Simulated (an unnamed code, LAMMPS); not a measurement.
# Glassy 67SiO2-13Li2O-10Na2O-10SrO (mol %) (113 atoms): cost and accuracy of settings, part 3 of 3

Aim: see how far forces, energy, pressure and gap of glassy 67SiO2-13Li2O-10Na2O-10SrO (mol %) (113 atoms) move when the settings change, and what each change costs. A setting counts as converged where the r.m.s. difference of forces stays under 1 % of the r.m.s. force.

unnamed code; Kohn-Sham DFT, PBE, PAW (set soft_2), plane waves.

The cell: 26 Si, 10 Li, 8 Na, 4 Sr and 65 O. The quench rate of 25 K/ps is many orders above laboratory rates. The network of bonds at the start is that of the classical potential that made the cell. Only the Γ point is sampled, in a cell whose shortest periodic width is 11 Å.

So far. Step 7 (Functional HSE06): Forces differ from the reference by 179 meV/Å r.m.s., 13 % of their size; the pressure by -4.1 GPa and the gap by +1.5 eV. It took 2.2 min and 15 cycles; the reference's time can't be set against it, since the two runs asked for unlike analyses. Step 8 (With scf.initial_density.chi_scale = 0.1): Forces differ from the reference by 0.019 meV/Å r.m.s., 0.0014 % of their size, well within a tolerance of 1 %.

## (10) The reference in detail (continued)

ELF in the ac plane at fractional y = 0.493, with atoms of Si and Li and Na and O within 0.2 Å of it. It is the smooth field of the valence electrons, not physical close to the nuclei.

Values in units of 1e-1, 13 rows by 16 columns, each cell a mean:
```
3.2 5.0 4.2 0.5 0.2 0.6 4.7 2.6 1.1 1.4 8.4 2.5 0.5 4.0 6.8 6.4
3.7 0.3 0.1 0.0 0.2 0.4 1.9 1.1 0.5 0.8 2.3 1.8 0.7 6.1 7.1 7.6
0.8 0.6 0.5 0.5 0.8 0.8 0.3 0.3 0.9 1.4 3.9 2.6 3.3 3.0 4.9 3.9
3.2 1.0 1.1 4.4 6.5 3.2 0.3 2.9 6.7 5.0 1.4 0.4 1.9 1.6 0.7 3.9
4.4 0.4 0.9 6.4 7.8 6.3 0.9 6.3 6.5 7.5 3.2 0.9 4.3 4.6 1.4 4.8
1.8 3.7 1.9 1.6 3.0 1.5 0.3 2.8 4.9 4.2 1.1 3.7 7.8 8.0 3.9 0.5
7.1 7.1 7.1 2.1 4.1 6.2 2.7 7.3 2.8 3.6 4.3 2.4 5.5 5.9 2.4 1.2
6.6 7.0 6.7 3.0 7.6 6.9 6.5 0.8 3.2 7.8 7.7 2.8 3.9 4.0 1.5 0.7
1.4 2.1 4.3 4.1 4.1 6.3 3.1 2.2 2.0 4.5 4.4 2.7 7.5 6.9 6.3 0.8
0.3 4.7 7.9 7.6 2.5 0.4 1.7 7.0 5.6 0.6 0.9 1.6 6.1 7.0 3.9 0.5
0.3 1.9 5.2 4.8 2.4 1.5 0.6 2.6 1.9 1.7 6.4 6.4 3.2 2.6 4.5 1.8
3.9 6.8 5.4 1.5 3.7 2.8 0.7 0.1 0.2 2.7 7.3 7.2 3.1 5.8 7.4 3.3
6.8 6.4 7.6 2.1 1.9 1.0 0.4 0.2 0.5 0.5 2.7 2.2 0.7 1.9 3.6 2.2
```
Columns run along a (11.5 Å), rows up along c (11.5 Å). Atoms in or near the plane, at fractional coordinates: Si at (0.21, 0.12), Si at (0.73, 0.45), Li at (0.65, 0.96), Li at (0.47, 0.50), Na at (0.99, 0.67), O at (0.54, 0.65), O at (0.09, 0.46), O at (0.92, 0.89), O at (0.09, 0.04), O at (0.82, 0.32), O at (0.32, 0.41).

Mean Löwdin charges: Li +0.78, Na +0.81, O -0.89, Si +1.70, Sr +1.80 e (they miss 1.2 % of the electrons, so they add up to more than the cell's charge).

## (11) Structure statistics

These statistics describe the geometry on which the runs were made.

Density 2.61 g/cm³, 13.37 Å³ an atom.

g(r), total and by pair (bins of 0.2 Å):

```csv
r (Å),total,O-O,O-Si,O-Li,O-Na,O-Sr,Si-Si
1.50,1.82,0.00,6.90,0.00,0.00,0.00,0.00
1.70,1.99,0.00,7.42,0.29,0.00,0.00,0.00
1.90,0.45,0.00,0.00,4.44,0.00,0.00,0.00
2.10,0.21,0.00,0.00,1.70,0.26,0.00,0.00
2.30,0.32,0.00,0.00,1.06,1.97,0.00,0.00
2.50,1.29,2.67,0.00,0.59,1.52,4.00,0.00
2.70,1.64,3.67,0.00,0.25,2.57,1.55,0.00
2.90,0.48,0.56,0.04,0.12,0.95,1.41,0.20
3.10,0.83,0.41,0.11,0.67,0.61,1.46,4.96
3.30,1.00,0.99,0.49,0.94,0.86,0.00,1.86
3.50,0.92,0.93,0.95,0.60,1.25,0.38,0.00
3.70,1.18,0.91,1.75,1.56,0.84,0.84,0.12
3.90,1.14,0.63,1.95,1.27,0.91,0.47,0.81
4.10,1.12,0.73,1.75,1.33,1.22,0.96,0.73
4.30,1.03,0.57,1.79,1.04,0.92,1.00,1.05
4.50,0.95,0.93,0.80,1.29,1.20,0.91,1.25
4.70,1.08,1.22,0.82,1.01,1.57,1.15,1.45
4.90,1.08,1.47,0.65,1.07,0.82,1.63,0.96
5.10,1.10,1.60,0.53,0.82,1.02,1.33,1.51
5.30,0.94,1.06,0.81,0.69,1.06,1.40,0.89
5.50,0.95,1.02,0.87,1.07,0.88,0.76,1.17
```

The surroundings of O97, which bears the longest force, nearest first, numbered as they follow in the input and with coordinates relative to it.

```
atom      x      y      z  distance (Å)  Löwdin charge (e)     Fx     Fy  Fz (eV/Å)
 O97   0.00   0.00   0.00          0.00              -1.02   4.09  -3.68       1.19
Si20  -0.94   1.15  -0.28          1.51               1.68  -2.84   0.76      -1.79
Li33   0.39  -1.90   0.23          1.95               0.76  -1.39   0.26       0.20
Sr45   2.27   0.48   0.80          2.46               1.80   0.14  -0.14       0.55
 O59  -2.48   0.63  -0.11          2.56              -0.84  -0.34   0.13      -1.46
 O86  -0.84   1.50  -1.92          2.58              -0.82  -1.50   0.97       1.56
O110  -0.62   2.45   0.56          2.59              -0.82   0.49   1.95       1.56
Li29  -2.22  -0.58  -1.98          3.02               0.80   0.26   0.59       0.57
 O57   1.73  -2.07   1.59          3.13              -1.01  -1.83   2.48      -3.28
 Si2  -0.16   1.02  -3.26          3.42               1.77   0.75  -2.04       0.69
```

## (12) Results

* free energy per atom: -722.5595 eV/atom
* pressure: 5.494 GPa
* r.m.s. force component: 1.356 eV/Å
* gap (highest filled to lowest empty level): 2.92 eV
* wall time of the 6 DFT runs: 5.7 min

In words: No finished run tests a higher cutoff or a denser k-mesh on its own, so convergence there is open. Of the numerical variants, scf.initial_density.chi_scale = 0.1 (0.0014 %) and support functions medium (0.041 %) stay within 1 % of the reference. Among the changes of functional, dispersion, potentials or spin set against this reference, functional HSE06 moves the forces most, by 179 meV/Å r.m.s. (13 %). At 113 atoms the run with support functions medium takes roughly 7.5 times the time of plane waves (whose run also made extra analyses, so the like-for-like ratio is larger), in 15 SCF cycles against 9. In energy the support functions at preset levels lie below plane waves at 420 eV. Their grid holds more waves than that cutoff, so part of the difference is likely the reference's own basis error. The gap changes by +1.51 eV with HSE06.

In the run with charge +1 (smearing 0.025 eV, spin polarised): the cell holds a total moment of 0.983 μB. In the reference run: the highest filled and lowest empty levels differ by 2.92 eV (at Γ alone); a semilocal functional tends to put such gaps too low. In a disordered cell it changes from sample to sample, and tail or defect levels can set it.

**Limits.** In the spin-polarised runs the search for a state of lower energy was switched off. The force components of 1.4 eV/Å r.m.s. come partly from thermal motion and partly from the difference between the classical potential and DFT. The pressure of 5.5 GPa is that of one thermal frame, in which the classical model's bond lengths enter as well as the volume, without the kinetic term. Charged cells carry a uniform neutralising background, with no correction for images.

Wall times in the study that this comes from, which may hold more runs than are used here (Na8Sr4Li10Si26O65, 113 atoms), on shared hosts:

| program | run | level | charge | k-mesh | cutoff | hardware | runs | wall time |
| --- | --- | --- | --- | --- | --- | --- | --- | --- |
| unnamed code | SCF and DOS | PBE | 0 | 1×1×1 | 420 eV | 8 threads of Intel Xeon Platinum 8488C (Sapphire Rapids) | 2 | 12 s each |
| unnamed code | SCF and DOS | r2SCAN+rVV10 | 0 | 1×1×1 | 500 eV | 8 threads of Intel Xeon Platinum 8488C (Sapphire Rapids) | 1 | 67 s |
| unnamed code | SCF and DOS | PBE, medium-accuracy support functions | 0 | 1×1×1 | 464 eV | 8 threads of Intel Xeon Platinum 8488C (Sapphire Rapids) | 1 | 89 s |
| unnamed code | SCF and DOS | PBE, spin-polarised | +1 | 1×1×1 | 420 eV | 8 threads of Intel Xeon Platinum 8488C (Sapphire Rapids) | 1 | 29 s |
| unnamed code | SCF and DOS | HSE06 | 0 | 1×1×1 | 420 eV | 8 threads of Intel Xeon Platinum 8488C (Sapphire Rapids) | 1 | 2.2 min |

[Logs are printed without paths, hosts, clocks, repeated set-up lines and the standing remarks that a program may print on its own settings, such as how far it seeks lower states.]

[Hosts, paths, dates, database ids (printed as entryN), source tags and the programs' standing remarks are cut or masked in the printed files.]
